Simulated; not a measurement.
**SiBi (hypothetical, Fm-3m): phonons against volume**

Wanted: mode Grüneisen parameters of SiBi (hypothetical) and a free-energy fit over volumes. The crystal structure is hypothetical: it was made by swapping elements on a known structure type.

Main program and level: unnamed code; DFT PBEsol, scalar-relativistic, plane waves, PAW.

Report form: the programs' logs are mostly left out.

## Step 1: The starting structure

It takes space group R-3m (No. 166, trigonal). The conventional cell has a = 4.135 Å, b = 4.135 Å, c = 10.293 Å, α = 90.00°, β = 90.00°, γ = 120.00°. Nearest to Si lie 6 Bi at 2.94 Å. Bi has 6 Si at 2.94 Å nearest. Farther neighbours are not listed.

Coordinates:

```cif
data_structure
_symmetry_space_group_name_H-M 'R-3m:H'
_symmetry_Int_Tables_number 166
_cell_length_a 4.1347
_cell_length_b 4.1347
_cell_length_c 10.2927
_cell_angle_alpha 90.000
_cell_angle_beta 90.000
_cell_angle_gamma 120.000
_cell_volume 152.39
loop_
_atom_site_label
_atom_site_type_symbol
_atom_site_symmetry_multiplicity
_atom_site_Wyckoff_symbol
_atom_site_fract_x
_atom_site_fract_y
_atom_site_fract_z
_atom_site_occupancy
Si1 Si 3 a 0.00000 0.00000 0.00000 1
Bi1 Bi 3 b 0.33333 0.66667 0.16667 1
```

## Step 2: Probe on a coarse mesh

Before spending time, one coarse run tells the gap and the pressure of the starting cell.

Contents of input.yaml:

```yaml
crystal:
  lattice:
    - [2.06735, 1.19358, 3.43091]
    - [-2.06735, 1.19358, 3.43091]
    - [0.0, -2.38717, 3.43091]
  atoms:
    - { symbol: Si, position: [0.0, 0.0, 0.0] }
    - { symbol: Bi, position: [0.5, 0.5, 0.5] }
kpoints:
  mp_grid: { grid: [6, 6, 6] }
hamiltonian:
  xc: pbesol
scf:
  occupations: { method: gaussian, width: 0.1 }
output:
  forces: true
  stress: true
  eigenvalues: true
```

The run is started by

```bash
$ dft run input.yaml --threads 4 --pin off --max-ram 8192MiB --backend cpu --events-out ev --progress --plain --runs-dir out
```

The job ended after 0.97 s (4 threads of Arm Neoverse V2, shared host; peak memory 0.32 GiB; 1.9 s of CPU time).

Numbers from this step:

* pressure: -2.872 GPa
* volume per atom: 25.40 Å³
* gap on the k-mesh: 0 eV

The start is under -2.9 GPa at this level and looks like a metal on this mesh.

## Step 3: Finding the static equilibrium

The vibrations must be taken about the equilibrium of this functional, not about the starting cell, so the structure is relaxed.

input.yaml: that of step 2 with these lines changed.

```diff
@@ -9,3 +9,3 @@
 kpoints:
-  mp_grid: { grid: [6, 6, 6] }
+  mp_grid: { grid: [12, 12, 12] }
 hamiltonian:
@@ -18 +18,6 @@
   eigenvalues: true
+relax:
+  adjacent_minimum: "off"
+  f_tol: 0.005
+  max_steps: 80
+  cell: { stress_tol: 0.05 }
```

Elapsed: 9.2 s, on 4 threads; peak memory 0.46 GiB.

The steps of the relaxation:

```
step  energy less that of the first step (eV)  largest force component (eV/Å)  pressure (GPa)  volume (Å³)
   1                                   0.0000                          0.0000           -2.59        50.80
   2                                  -0.0088                          0.0000            2.19        47.30
   3                                  -0.0181                          0.0000           -0.14        48.84
   4                                  -0.0182                          0.0000           -0.01        48.74
   5                                  -0.0182                          0.0000            0.00        48.74
  6*                                  -0.0179                          0.0000            0.00        48.74
```

Relaxation steps marked * repeat the geometry before them on a plane-wave basis chosen anew for their cell, so energy and pressure can jump there.

The run keeps the 12 symmetry operations that it works with, so distortions that break them were not tested.

```
     cell as run  before  after  change
           a (Å)   4.180  4.102  -1.9 %
           b (Å)   4.180  4.102  -1.9 %
           c (Å)   4.180  4.102  -1.9 %
           α (°)   59.29  59.93  +1.1 %
           β (°)   59.29  59.93  +1.1 %
           γ (°)   59.29  59.93  +1.1 %
volume (Å³/atom)   25.40  24.37  -4.1 %
```

Final coordinates:

```xyz
2
Lattice="2.0489 1.1829 3.3513 -2.0489 1.1829 3.3513 0.0000 -2.3659 3.3513" Properties=species:S:1:pos:R:3 pbc="T T T"
Si    0.0000    0.0000    0.0000
Bi    0.0000    0.0000    5.0270
```

This step gave:

* pressure: -6.02e-4 GPa
* volume per atom: 24.37 Å³

The relaxation ends with a pressure of 0.00 GPa.

## Step 4: Tight relaxation

The relaxation is repeated with tighter thresholds on force and stress, since phonons are sensitive to what is left; a change of mesh or smearing in the input moves the cell too.

input.yaml, the sections that differ from step 3:

```yaml
crystal:
  lattice:
    - [2.0489156728, 1.1829403872, 3.3513128254]
    - [-2.0489156728, 1.1829403872, 3.3513128254]
    - [0.0, -2.3658856584, 3.3513111015]
  atoms:
    - { symbol: Si, position: [0.0, 0.0, 0.0] }
    - { symbol: Bi, position: [0.5, 0.5, 0.5] }
scf:
  occupations: { method: methfessel_paxton, width: 0.15 }
relax:
  adjacent_minimum: "off"
  f_tol: 0.001
  max_steps: 60
  cell: { stress_tol: 0.01 }
# kpoints, hamiltonian, output: as in step 3
```

It took 6.1 s on 4 threads; peak memory 0.45 GiB.

Step by step:

```
step  energy less that of the first step (eV)  largest force component (eV/Å)  pressure (GPa)  volume (Å³)
   1                                   0.0000                          0.0000           -0.01        48.74
   2                                   0.0000                          0.0000            0.01        48.73
   3                                   0.0000                          0.0000            0.00        48.73
  4*                                   0.0000                          0.0000            0.00        48.73
```

Relaxation steps marked * repeat the geometry before them on a plane-wave basis chosen anew for their cell, so energy and pressure can jump there.

The run keeps the 12 symmetry operations that it works with, so distortions that break them were not tested.

```
     cell as run  before  after  change
           a (Å)   4.102  4.100  -0.1 %
           b (Å)   4.102  4.100  -0.1 %
           c (Å)   4.102  4.100  -0.1 %
           α (°)   59.93  59.99  +0.1 %
           β (°)   59.93  59.99  +0.1 %
           γ (°)   59.93  59.99  +0.1 %
volume (Å³/atom)   24.37  24.36  -0.0 %
```

Final coordinates:

```xyz
2
Lattice="2.0498 1.1835 3.3479 -2.0498 1.1835 3.3479 0.0000 -2.3669 3.3479" Properties=species:S:1:pos:R:3 pbc="T T T"
Si    0.0000    0.0000    0.0000
Bi    0.0000    0.0000    5.0219
```

This step gave:

- pressure: 0.003456 GPa
- volume per atom: 24.36 Å³

The residual pressure is 0.0035 GPa, small enough for phonons.

## Step 5: Phonons, V/V0 1

The same q-mesh and k-mesh are kept at every volume, so that much of their error can cancel in the differences.

Contents of input.yaml:

```yaml
crystal:
  lattice:
    - [2.0498005367, 1.1834512653, 3.3479385477]
    - [-2.0498005367, 1.1834512653, 3.3479385477]
    - [0.0, -2.3669074097, 3.347936823]
  atoms:
    - { symbol: Si, position: [0.0, 0.0, 0.0] }
    - { symbol: Bi, position: [0.5, 0.5, 0.5] }
kpoints:
  mp_grid: { grid: [12, 12, 12] }
hamiltonian:
  xc: pbesol
scf:
  occupations: { method: methfessel_paxton, width: 0.15 }
output:
  eigenvalues: true
phonons:
  method: dfpt
  qmesh: [3, 3, 3]
  temperatures: { t_max: 1000, t_step: 50 }
  qpath:
    path:
      - [[0.0, 0.0, 0.0], [0.5, 0.5000625, 6.25e-05], [0.62501562, 0.62509375, 0.25007812]]
      - [[0.75004688, 0.37514063, 0.37509376], [0.0, 0.0, 0.0], [0.50003125, 0.50009375, 0.5000625], [0.75003125, 0.500125, 0.25009375], [0.5, 0.5000625, 6.25e-05]]
    npoints: 10
```

Wall time 5.4 min (4 threads); peak memory 2.9 GiB.

This step gave:

```yaml
gamma_frequencies: 0, 0, 0, 138.7, 138.9, 138.9 cm⁻¹ (negative: imaginary)
lowest_frequency_on_the_path: -18.92 cm⁻¹
point_group: -3m
highest_frequency: 260.5 cm⁻¹
```

No LO-TO term. The phonon branches at the labelled points (cm⁻¹):

```
    point  branch 1  branch 2  branch 3  branch 4  branch 5  branch 6
        Γ         0         0         0       139       139       139
  halfway        19        19        83       132       132       225
        X        30        30        36       122       122       176
  halfway        41        43        45       140       145       175
        U        47        62        68       172       177       190
jump to K        47        62        68       172       177       190
  halfway        10        70        82       148       197       226
        Γ         0         0         0       139       139       139
  halfway        53        53        68       175       175       207
        L        78        78        98       213       213       260
  halfway        67        70        86       190       198       231
        W        40        40        80       165       165       214
  halfway        30        43        63       140       173       174
        X        30        30        36       122       122       176
```

Tetrahedra on 18 18 18, mean over bins of 5 cm⁻¹. Phonon density of states against wavenumber; read off at these points:

```
wavenumber (cm⁻¹)  phonon density of states (1/cm⁻¹/cell)
              -18                                  2.1e-4
               -2                                 0.00239
                8                                 0.00294
               22                                  0.0073
               38                                  0.0306
               48                                  0.0445
               62                                  0.0453
               72                                  0.0659
               78                                  0.0592
               88                                  0.0446
              102                                       0
              118                                       0
              128                                 0.00532
              142                                  0.0244
              158                                  0.0250
              168                                  0.0312
              182                                  0.0314
              198                                  0.0318
              208                                  0.0388
              222                                  0.0218
              228                                  0.0259
              238                                  0.0174
              248                                 0.00598
              262                                       0
```

The modes has structure finer than the step of the table below, so its rows give means over 10 cm⁻¹, whole bins alone (the curve runs from -33.7 to 278 cm⁻¹). Peaks (cm⁻¹: height): Bi 74.1: 0.0689; Si 150.5: 0.0253, 174.0: 0.0348, 207.4: 0.0382, 225.0: 0.0245.

Phonopy on the run's constants, 17x17x17 mesh, Gaussian sigma 2.2 cm⁻¹. The modes by wavenumber; means over each step; values in 1/cm⁻¹/cell:

```
wavenumber (cm⁻¹)       Bi       Si
              -20  0.00136   2.0e-4
              -10  0.00198   2.7e-4
                0   9.7e-4   1.3e-4
               10  0.00330   4.2e-4
               20  0.00536   6.2e-4
               30   0.0184  0.00202
               40   0.0302  0.00310
               50   0.0378  0.00306
               60   0.0411  0.00181
               70   0.0575  0.00107
               80   0.0562   5.8e-4
               90   0.0299   2.5e-4
              100  0.00246   1.0e-5
              110   1.2e-6   2.6e-6
              120   1.3e-4  0.00111
              130   7.2e-4  0.00663
              140  0.00200   0.0179
              150  0.00215   0.0219
              160  0.00195   0.0224
              170  0.00244   0.0311
              180  0.00192   0.0291
              190  0.00100   0.0291
              200   5.6e-4   0.0319
              210   3.0e-4   0.0318
              220   1.8e-4   0.0206
              230   1.2e-4   0.0229
              240   4.6e-5   0.0137
              250   1.5e-5  0.00513
              260   7.0e-7  0.00115
              270        0   5.2e-6
```

No LO-TO term. The modes at Γ (shares of kinetic energy by element, %):

```
mode  frequency (cm⁻¹)  symmetry  Si %  Bi %
   1               0.0         -    12    88
   2               0.0         -    12    88
   3               0.0         -    12    88
   4             138.7         -    88    12
   5             138.9         -    88    12
   6             138.9         -    88    12
```

Displacements in mode 4 (138.7 cm⁻¹), the largest set to 1:
```
Si1  0.00  0.00  1.00
Bi2  0.00  0.00 -0.13
```

Displacements in mode 5 (138.9 cm⁻¹), the largest set to 1:
```
Si1  0.00  1.00  0.00
Bi2  0.00 -0.13  0.00
```

No mode is imaginary beyond numerical noise at the solved wavevectors.

## Step 6: Relaxing at fixed volume, V/V0 1.015

Each volume of the series is relaxed in shape and positions, since modes respond to internal strain as well.

The cell differs from the one that the last finished run ended in (a 4.100 → 4.121 Å, b 4.100 → 4.121 Å, c 4.100 → 4.121 Å).

input.yaml, the sections that differ from step 5:

```yaml
crystal:
  lattice:
    - [2.0599987172, 1.1893391795, 3.3645952326]
    - [-2.0599987172, 1.1893391795, 3.3645952326]
    - [0.0, -2.3786832623, 3.3645934993]
  atoms:
    - { symbol: Si, position: [0.0, 0.0, 0.0] }
    - { symbol: Bi, position: [0.5, 0.5, 0.5] }
output:
  forces: true
  stress: true
  eigenvalues: true
relax:
  adjacent_minimum: "off"
  f_tol: 0.001
  max_steps: 60
  cell: { stress_tol: 0.01, fix: [volume] }
# kpoints, hamiltonian, scf: as in step 5
# phonons: removed
```

Elapsed: 3.6 s, on 4 threads; peak memory 0.44 GiB; 13 s of CPU time.

Little changed from the start: no atom moved by 0.005 Å and no cell edge by 0.1 %.

## Step 7: Lattice dynamics at this volume, V/V0 1.015

input.yaml, the sections that differ from step 6:

```yaml
output:
  eigenvalues: true
phonons:
  method: dfpt
  qmesh: [3, 3, 3]
  temperatures: { t_max: 1000, t_step: 50 }
  qpath:
    path:
      - [[0.0, 0.0, 0.0], [0.5, 0.5000625, 6.25e-05], [0.62501562, 0.62509375, 0.25007812]]
      - [[0.75004688, 0.37514063, 0.37509376], [0.0, 0.0, 0.0], [0.50003125, 0.50009375, 0.5000625], [0.75003125, 0.500125, 0.25009375], [0.5, 0.5000625, 6.25e-05]]
    npoints: 10
# crystal, kpoints, hamiltonian, scf: as in step 6
# relax: removed
```

Elapsed: 5.4 min, on 4 threads; peak memory 2.9 GiB; 21 min of CPU time.

No LO-TO term. The phonon branches at the labelled points (cm⁻¹):

```
    point  branch 1  branch 2  branch 3  branch 4  branch 5  branch 6
        Γ         0         0         0       130       131       131
  halfway        19        19        81       123       123       219
        X        31        31        36       112       112       167
  halfway        41        43        45       132       136       166
        U        47        61        66       164       170       183
jump to K        47        61        66       164       170       183
  halfway        10        67        80       139       191       220
        Γ         0         0         0       130       131       131
  halfway        52        52        66       168       168       200
        L        75        75        96       207       207       254
  halfway        66        69        83       182       191       225
        W        40        40        78       156       156       208
  halfway        31        43        62       131       165       166
        X        31        31        36       112       112       167
```

No mode is imaginary beyond numerical noise at the solved wavevectors. The highest zone-centre mode (no LO–TO term) moved by -5.9 % for a volume change of +1.5 %.

## Step 8: A cell at another volume, V/V0 0.985

The cell differs from the one that the last finished run ended in (a 4.121 → 4.080 Å, b 4.121 → 4.080 Å, c 4.121 → 4.080 Å).

input.yaml, the sections that differ from step 7:

```yaml
crystal:
  lattice:
    - [2.0394998577, 1.1775041737, 3.3311144519]
    - [-2.0394998577, 1.1775041737, 3.3311144519]
    - [0.0, -2.3550132019, 3.3311127359]
  atoms:
    - { symbol: Si, position: [0.0, 0.0, 0.0] }
    - { symbol: Bi, position: [0.5, 0.5, 0.5] }
output:
  forces: true
  stress: true
  eigenvalues: true
relax:
  adjacent_minimum: "off"
  f_tol: 0.001
  max_steps: 60
  cell: { stress_tol: 0.01, fix: [volume] }
# kpoints, hamiltonian, scf: as in step 7
# phonons: removed
```

Run time: 3.5 s. Hardware: 4 threads; peak memory 0.44 GiB; 13 s of CPU time.

Little changed from the start: no atom moved by 0.005 Å and no cell edge by 0.1 %.

## Step 9: Phonons, V/V0 0.985

Phonons at this volume give one point of F(V, T); meshes stay fixed along the series.

input.yaml, the sections that differ from step 8:

```yaml
output:
  eigenvalues: true
phonons:
  method: dfpt
  qmesh: [3, 3, 3]
  temperatures: { t_max: 1000, t_step: 50 }
  qpath:
    path:
      - [[0.0, 0.0, 0.0], [0.5, 0.5000625, 6.25e-05], [0.62501562, 0.62509375, 0.25007812]]
      - [[0.75004688, 0.37514063, 0.37509376], [0.0, 0.0, 0.0], [0.50003125, 0.50009375, 0.5000625], [0.75003125, 0.500125, 0.25009375], [0.5, 0.5000625, 6.25e-05]]
    npoints: 10
# crystal, kpoints, hamiltonian, scf: as in step 8
# relax: removed
```

The job ended after 5.3 min (4 threads; peak memory 2.9 GiB; 21 min of CPU time).

No LO-TO term. Phonon branches along the path, in cm⁻¹:

```
    point  branch 1  branch 2  branch 3  branch 4  branch 5  branch 6
        Γ         0         0         0       147       147       147
  halfway        18        18        86       142       142       231
        X        29        29        35       131       131       184
  halfway        40        43        45       149       153       184
        U        47        63        69       181       184       197
jump to K        47        63        69       181       184       197
  halfway        11        72        84       157       203       232
        Γ         0         0         0       147       147       147
  halfway        55        55        70       182       182       214
        L        80        80       101       219       219       267
  halfway        69        72        88       197       205       237
        W        40        40        83       174       174       219
  halfway        29        42        65       149       180       183
        X        29        29        35       131       131       184
```

No mode is imaginary beyond numerical noise at the solved wavevectors. The highest zone-centre mode (no LO–TO term) moved by +5.9 % for a volume change of -1.5 %.

## Step 10: A cell at another volume, V/V0 1.03

The volume is fixed at the new value while shape and atoms relax, so that only the volume differs between members of the series.

The cell differs from the one that the last finished run ended in (a 4.080 → 4.141 Å, b 4.080 → 4.141 Å, c 4.080 → 4.141 Å).

input.yaml, the sections that differ from step 9:

```yaml
crystal:
  lattice:
    - [2.0700969115, 1.1951693667, 3.38108861]
    - [-2.0700969115, 1.1951693667, 3.38108861]
    - [0.0, -2.3903436607, 3.3810868683]
  atoms:
    - { symbol: Si, position: [0.0, 0.0, 0.0] }
    - { symbol: Bi, position: [0.5, 0.5, 0.5] }
output:
  forces: true
  stress: true
  eigenvalues: true
relax:
  adjacent_minimum: "off"
  f_tol: 0.001
  max_steps: 60
  cell: { stress_tol: 0.01, fix: [volume] }
# kpoints, hamiltonian, scf: as in step 9
# phonons: removed
```

It took 3.6 s on 4 threads; peak memory 0.45 GiB.

Little changed from the start: no atom moved by 0.005 Å and no cell edge by 0.1 %.

[end of part 1 of 2]

[Logs are printed without paths, hosts, clocks, repeated set-up lines and the standing remarks that a program may print on its own settings, such as how far it seeks lower states.]

[Hosts, paths, dates, database ids (printed as entryN), source tags and the programs' standing remarks are cut or masked in the printed files.]

[A step with changed settings may run another functional than the one named; its input shows which.]


